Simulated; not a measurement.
# Photoemission of amorphous SiO, part 8 of 8

Aim: make a small model of amorphous SiO and see how disorder spreads its core levels and valence spectrum.

DFT, PBE, plane-wave PAW, scalar-relativistic; PAW set soft_1.

So far, pressure (GPa): step 7 (valence states) -0.429; step 9 (Z+1 stand-in on atom 2) -0.640; step 10 (Z+1 stand-in on atom 3) -0.647; step 11 (Z+1 stand-in on atom 19) 0.400; step 12 (Z+1 stand-in on atom 20) 0.830.

### Step 13. Z+1 stand-in on atom 21

System of this step: Si18O17F. The cell holds 36 atoms: 18 Si, 17 O and 1 F. Its edges and angles: a = 8.494 Å, b = 8.494 Å, c = 8.494 Å, α = 90.0°, β = 90.0°, γ = 90.0°.

The same swap on atom 21.

Contents of input.yaml:

```yaml
crystal:
  lattice:
    - [8.4942445963, 0.0, 0.0]
    - [0.0, 8.4942445963, 0.0]
    - [0.0, 0.0, 8.4942445963]
  atoms:
    - { symbol: Si, position: [0.8322231138, 0.6126695241, 0.7635908826] }
    - { symbol: Si, position: [-0.0956883886, 0.525255929, 0.4195149888] }
    - { symbol: Si, position: [0.5839277962, 0.4149876528, 1.1329249309] }
    - { symbol: Si, position: [0.4555385272, 1.2121766675, 0.6315562039] }
    - { symbol: Si, position: [0.3750773054, 0.6757722391, 1.1240061242] }
    - { symbol: Si, position: [0.3029394857, 0.6770659345, 0.6143277576] }
    - { symbol: Si, position: [0.5595957678, 0.8800531349, 0.5803658687] }
    - { symbol: Si, position: [0.4697826155, 0.6928086357, 0.3913014936] }
    - { symbol: Si, position: [-0.1051175899, -0.0059975666, 1.0193122581] }
    - { symbol: Si, position: [-0.1699107773, 0.9717692641, 0.6531744312] }
    - { symbol: Si, position: [0.2054071445, 0.1935340548, 1.0997097082] }
    - { symbol: Si, position: [0.610221323, 0.7113282752, -0.0514876946] }
    - { symbol: Si, position: [0.1597182917, 0.354700609, 0.7574107822] }
    - { symbol: Si, position: [0.6287091284, 0.4671055407, 0.4043799399] }
    - { symbol: Si, position: [0.004021829, 0.6630897122, 1.0883157004] }
    - { symbol: Si, position: [0.8781546061, 0.3215960021, 0.7233548955] }
    - { symbol: Si, position: [0.6772372571, 1.239074536, 0.9314123414] }
    - { symbol: Si, position: [-0.0430405189, 0.7576536855, 0.5519975408] }
    - { symbol: O, position: [-0.2790147628, 0.0766593321, 1.037309369] }
    - { symbol: O, position: [0.2450618715, 0.5292605456, 0.7247794333] }
    - { symbol: F, position: [0.8979420567, -0.1755281813, 0.1113236746] }
    - { symbol: O, position: [0.5504994628, 1.353433964, 0.5431255594] }
    - { symbol: O, position: [0.199147918, 0.3011273378, 0.9385284953] }
    - { symbol: O, position: [0.442744198, 0.7806664975, 0.7164305337] }
    - { symbol: O, position: [0.5305399521, 1.1921506726, 0.8096211656] }
    - { symbol: O, position: [0.919082045, 0.9687282984, 0.8301319832] }
    - { symbol: O, position: [1.0315217268, 0.1026293984, 0.0965586629] }
    - { symbol: O, position: [0.2655810561, 0.2397850602, 0.6413695361] }
    - { symbol: O, position: [0.8396918362, 0.1628106567, 0.6045193429] }
    - { symbol: O, position: [-0.3165939515, 0.5765661034, 1.072104266] }
    - { symbol: O, position: [0.1905328125, 0.7185298569, 0.088415136] }
    - { symbol: O, position: [0.4748828368, 1.0486727017, 0.5337425275] }
    - { symbol: O, position: [0.1495373073, 0.7885629118, 0.5813615211] }
    - { symbol: O, position: [-0.0356442913, 0.5930478413, 0.9126508607] }
    - { symbol: O, position: [-0.0253378193, 0.5366213363, 0.2301644018] }
    - { symbol: O, position: [0.3986379999, 0.4806542163, 0.1040020162] }
kpoints:
  mp_grid: { grid: [2, 2, 2] }
scf:
  occupations: { method: fermi_dirac, width: 0.03 }
  n_extra_bands: 28
hamiltonian:
  xc: pbe
  pseudopotentials: { kind: paw, paw: { folder: soft_1 } }
output:
  forces: true
  stress: true
```

On the command line:

```sh
$ dft run input.yaml --threads 8 --pin off --max-ram 23552MiB --backend cpu --events-out ev --progress --plain --runs-dir out
```

Numbers of over 12 decimals in the logs are rounded to 6 here.

The log of the run:

```text
[...]
Crystal: 36 atoms, lattice volume = 612.878 Å³
Basis set: ecut = 420 eV, 11981 PW (Γ), exchange–correlation on 120×120×120 points (8 copies of the dense FFT grid, shifted against one another)
Bands: 119, of which v1, the nominal top of the filled ones, is band 91 counted from 1 (90 counted from 0)
Symmetry: 1 space group operations
[...]
k-points: 8
[...]
atom  33  O      0.00464135     0.08299488     0.01190713
  atom  34  O      0.35404945     0.98018390     1.28003054
  atom  35  O     -0.00329193     1.07499346    -1.10553150
  atom  36  O     -0.13465452    -0.39360447     0.23180718
  max |Σ_I F_I| component: 1.21e-4 eV/Å
--- Stress (GPa, compression-positive) ---
       -0.316892      -2.589242       0.766887
       -2.589244       2.350990       0.250374
        0.766885       0.250376      -0.583611
  P = ⅓ Tr σ = 0.4835 GPa (4.835 kbar)
[key lines of the parts left out:]
SCF converged after 20 iterations
Free energy (F): -21911.526540 eV
Fermi energy:    5.086306 eV
```

Wall time 8.6 s (8 threads of Arm Neoverse V2, shared host); peak memory 2.7 GiB; 63 s of CPU time.

This step gave:

| Quantity | Value |
| --- | --- |
| free energy | -21911.5265 eV |
| energy at zero smearing | -21911.5163 eV |
| smearing term TS | 0.02057 eV |
| Fermi energy | 5.086 eV |
| pressure | 0.4835 GPa |

The run ends at a pressure of 0.48 GPa, with forces up to 5.6 eV/Å.

### Step 14. Shifts from the Z+1 runs

An atom with a screened core hole acts like the next element, so the difference of two such total energies is the shift between the two sites; positive is more bound. Shifts count from the last listed atom of each element.

| atom | region | replaced by | shell meant | free energy (eV) | shift (eV) |
| --- | --- | --- | --- | --- | --- |
| Si1 | - | P | 2p | -21792.859 | -1.02 |
| Si2 | - | P | 2p | -21793.200 | -1.36 |
| Si3 | - | P | 2p | -21791.841 | +0.00 |
| O19 | - | F | 1s | -21912.006 | -0.48 |
| O20 | - | F | 1s | -21911.895 | -0.37 |
| O21 | - | F | 1s | -21911.527 | +0.00 |

The stand-in's nearest image is 8.5 Å away. The method gives no absolute levels and the same shift for every shell of an atom.

### Step 15. Results

```yaml
strongest_listed_peak_within_13_ev_of_the_zero_at_1486p7_ev: 5.5 eV binding, led by O 2p
strongest_listed_peak_within_13_ev_of_the_zero_at_21p2_ev: 3.6 eV binding, mostly O 2p
spread_of_the_si_level_over_the_listed_sites: 1.36 eV
spread_of_the_o_level_over_the_listed_sites: 0.48 eV
```

Over the listed sites the core levels spread as follows: Si 1.36 eV and O 0.48 eV. Among the sites run, the most bound Si 2p level is that of Si3, bonded to 2 Si and 2 O; the least bound, 1.36 eV shallower, that of Si2, bonded to 2 Si and 1 O. That is the order that electronegative neighbours give as a rule, though screening of the hole enters too. Among the sites run, the most bound O 1s level is that of O21, bonded to 2 Si; the least bound, 0.48 eV shallower, that of O19, bonded to 2 Si. With the next element in place the extra electron enters the lowest empty band of the cell, and its attraction to the stand-in enters the order. At 21.2 eV the valence spectrum has its highest listed peaks within 10.8 eV at 3.6 eV (O 2p), 4.6 eV (O 2p), 5.3 eV (O 2p), 7.6 eV (O 2p) and 8.1 eV (O 2p). At 1486.7 eV the valence spectrum has its highest listed peaks within 13 eV at 3.6 eV (O 2p), 4.7 eV (mixed, O 2p leading), 5.5 eV (mixed, O 2p leading), 10.1 eV (Si 3s) and 11.2 eV (Si 3s), and the deeper O 2s line at 20.2 eV is higher still. The shell named is the one with most of the intensity, cross sections included, not always the one with most states there. In the main run, from 1486.7 eV towards hard X-rays the Si 3s share grows by 16 points, as its cross section falls more slowly with photon energy than those of the shells it gains on. The spectra rest on a 2×2×2 mesh, so closely spaced maxima can be ripples of the mesh. The dynamics last under a picosecond in a cell of a few dozen atoms, so the model holds more coordination defects than a real glass, and only a few sites got holes.

[Logs are printed without paths, hosts, clocks, repeated set-up lines and the standing remarks that a program may print on its own settings, such as how far it seeks lower states.]

[Hosts, paths, dates, database ids (printed as entryN), source tags and the programs' standing remarks are cut or masked in the printed files.]

[Maps of the electrostatic potential energy from the program leave out the sawtooth potential of an applied field or a dipole correction, so their vacuum need not be flat; work functions include it.]
